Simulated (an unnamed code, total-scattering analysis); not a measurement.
## Al2O3: neutron weights and totals by hand

A simulated model of Al2O3 at 2500 K, fixed volume (mean pressure 0.6 GPa), from ab initio molecular dynamics with the unnamed code (PBE-D3(BJ), plane waves, PAW default files, Langevin thermostat, no spin, fixed volume). The average runs over 1.54 ps of 70 atoms, so shells between rare elements are rough. Mean temperature 2634 K, largest m.s.d. 3.92 Å², energy drift +7 meV an atom (last third less first, no steady trend), Langevin friction 10 ps⁻¹; the first quarter of the run is discarded. Start: last frame of a classical run of this cell at the same density and temperature. It is a liquid. Atom fractions Al 0.4000, O 0.6000; masses Al 26.982, O 15.999 u; density 2.8500 g/cm³; coherent lengths Al 3.449, O 5.8037 fm. Faber–Ziman partials at a few Q:

| Q (Å⁻¹) | S O–O | S Al–O | S Al–Al |
| --- | --- | --- | --- |
| 2.70 | 2.587 | -0.730 | 1.912 |
| 4.40 | 0.983 | 1.535 | 1.263 |
| 4.60 | 1.078 | 1.486 | 1.238 |

The pair function g(AlO), r in Å, every 0.06 Å up to its first minimum: 1.47 0.01, 1.53 0.24, 1.59 1.04, 1.65 2.65, 1.71 4.44, 1.77 5.19, 1.83 4.81, 1.89 4.01, 1.95 2.99, 2.01 2.13, 2.07 1.54, 2.13 1.13, 2.19 0.79, 2.25 0.57, 2.31 0.51, 2.37 0.43, 2.43 0.39, 2.49 0.38, 2.55 0.32, 2.61 0.33.

**Tasks.** (a) The number density. (b) The neutron weights. (c) The neutron S(Q) at the listed Q. (d) The Bhatia–Thornton terms S_NN and S_CC there. (e) The number of O around Al.

(a) The mean mass is 0.4000×26.982 + 0.6000×15.999 = 20.392 u, so ρ₀ = 2.8500/(20.392 × 1.66054) = 0.08417 Å⁻³.

(b) ⟨b⟩ = 0.4000×3.449 + 0.6000×5.8037 = 4.862 fm. The weight of a pair is ci cj bi bj (2 − δij)/⟨b⟩²: O–O 0.513, Al–O 0.406, Al–Al 0.081; they sum to 1.000.

(c) S = 1 + Σ w (Sij − 1). At 2.70 Å⁻¹: 1 + 0.814 − 0.703 + 0.073 = 1.184; O–O pushes up most; Al–O pulls down most. At 4.40 Å⁻¹: 1 − 0.009 + 0.217 + 0.021 = 1.229; Al–O pushes up most. At 4.60 Å⁻¹: 1 + 0.040 + 0.198 + 0.019 = 1.257; Al–O pushes up most.

(d) S_NN = c₁²S₁₁ + c₂²S₂₂ + 2c₁c₂S₁₂ and S_CC = c₁c₂[1 + c₁c₂(S₁₁ + S₂₂ − 2S₁₂)], with 1 = Al: 2.70 Å⁻¹: S_NN = 0.89, S_CC/(c₁c₂) = 2.43; 4.40 Å⁻¹: S_NN = 1.29, S_CC/(c₁c₂) = 0.80; 4.60 Å⁻¹: S_NN = 1.30, S_CC/(c₁c₂) = 0.84. A random mixture has S_CC/(c₁c₂) = 1; a value well above it means concentration waves of period 2π/Q: alternation near the main peak or below it, clustering toward Q = 0.

(e) n = 4πρ₀ c(O) Σ r² g Δr. The sum Σ r² g over the listed points is 122.6 Å², so n = 4π × 0.08417 × 0.6000 × 122.6 × 0.06 = 4.67; counting pairs in the frames up to 2.66 Å gives 4.70; the coarse grid accounts for the difference. By balance, each O has n c(Al)/c(O) = 3.11 Al.

The run (unnamed code, dynamics stopped short of 1563 steps, PBE-D3(BJ), Al2O3, 70 atoms, k-mesh 1×1×1, cutoff 420 eV) took 85 min on 4 threads of Arm Neoverse V2, shared host.
